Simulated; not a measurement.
## YSb (model cell, started as CsCl type), mode at q = (0, 0, -0.5) of 72.9i cm⁻¹, pattern of space group no. 63: energy from the parent against largest atomic shift, fitted and tested on a withheld row

System: YSb (model cell, started as CsCl type), mode at q = (0, 0, -0.5) of 72.9i cm⁻¹, pattern of space group no. 63, 2 Y and 2 Sb in the cell. Cell as run: a = 3.802, b = 3.802, c = 7.604 Å, angles 90.0, 90.0, 90.0°, 4 atoms. From the study “YSb (model cell, started as CsCl type): a soft mode frozen in”.

Method: DFT PBE, scalar-relativistic, plane waves, PAW. Settings shared by all rows: cutoff 420 eV, Methfessel-Paxton occupations, smearing width 0.2 eV. Each path keeps the symmetry of its pattern, so a lower phase may lie along a pattern not tried. Spin-orbit coupling is left out, which can matter for the heavy elements here. A phonon run warned that its eigensolver left some bands unconverged in a pass. The starting cell was built on a prototype and not taken from a measurement, so the phase need not exist.

Computed values, one withheld:

```csv
largest atomic shift (Å),energy from the parent (meV/atom)
0,0.00
0.04,?
0.08,-2.56
0.14,-6.17
0.22,-9.33
0.32,-5.36
0.45,24.22
```

Q: What energy from the parent should the row at largest atomic shift = 0.04 Å hold? Fit a suitable law to the other rows.

**Law.** Measured from the parent, where it is zero, the energy is expanded in even powers of the amplitude, as for a mode whose two signs are alike. In symbols, E = c2 u² + c4 u⁴ + c6 u⁶, with energy from the parent in meV/atom.

**Fit.** Least squares on 5 rows gives c2 = -368.068, c4 = 3793.54 and c6 = -6841.87.

```csv
largest atomic shift (Å),computed,fit,computed − fit
0.08,-2.56,-2.202,-0.358
0.14,-6.17,-5.808,-0.362
0.22,-9.33,-9.704,0.374
0.32,-5.36,-5.258,-0.102
0.45,24.22,24.212,0.008
```

The quadratic term is negative, so the parent is unstable along this mode; the fit's minimum lies at u = 0.24 Å, 9.92 meV/atom down.

**Prediction.** At largest atomic shift = 0.04 Å the law predicts -0.579 meV/atom. The computed value is -0.70 meV/atom, 0.121 below the prediction. The row lies between zero, where the law vanishes, and the first fitted row, so this is an interpolation. The miss is smaller than the rms residual of the fit, 0.286.

Measured cost of this study's runs, whether or not they are used above (PBE, YSb, cutoff 420 eV), all on 4 threads of Arm Neoverse V1, shared host:

| run | atoms | k-mesh | q-mesh | runs | wall time |
| --- | --- | --- | --- | --- | --- |
| SCF | 2 | 6×6×6 | – | 1 | 0.48 s |
| cell relaxation | 2 | 12×12×12 | – | 3 | 4.1 to 5.3 s each |
| DFPT phonons | 2 | 12×12×12 | – | 1 | 14 s |
| DFPT phonons | 2 | 12×12×12 | 4×4×4 | 1 | 7.2 min |
| SCF | 4 | 12×8×8 | – | 7 | 4.5 to 6.4 s each |
| cell relaxation | 4 | 12×8×8 | – | 1 | 49 s |
| cell relaxation | 4 | 8×8×12 | – | 1 | 16 s |
| DFPT phonons | 4 | 8×8×12 | – | 1 | 84 s |
| SCF | 4 | 12×12×6 | – | 7 | 5.2 to 8.3 s each |

[Logs are printed without paths, hosts, clocks, repeated set-up lines and the standing remarks that a program may print on its own settings, such as how far it seeks lower states.]

[Hosts, paths, dates, database ids (printed as entryN), source tags and the programs' standing remarks are cut or masked in the printed files.]
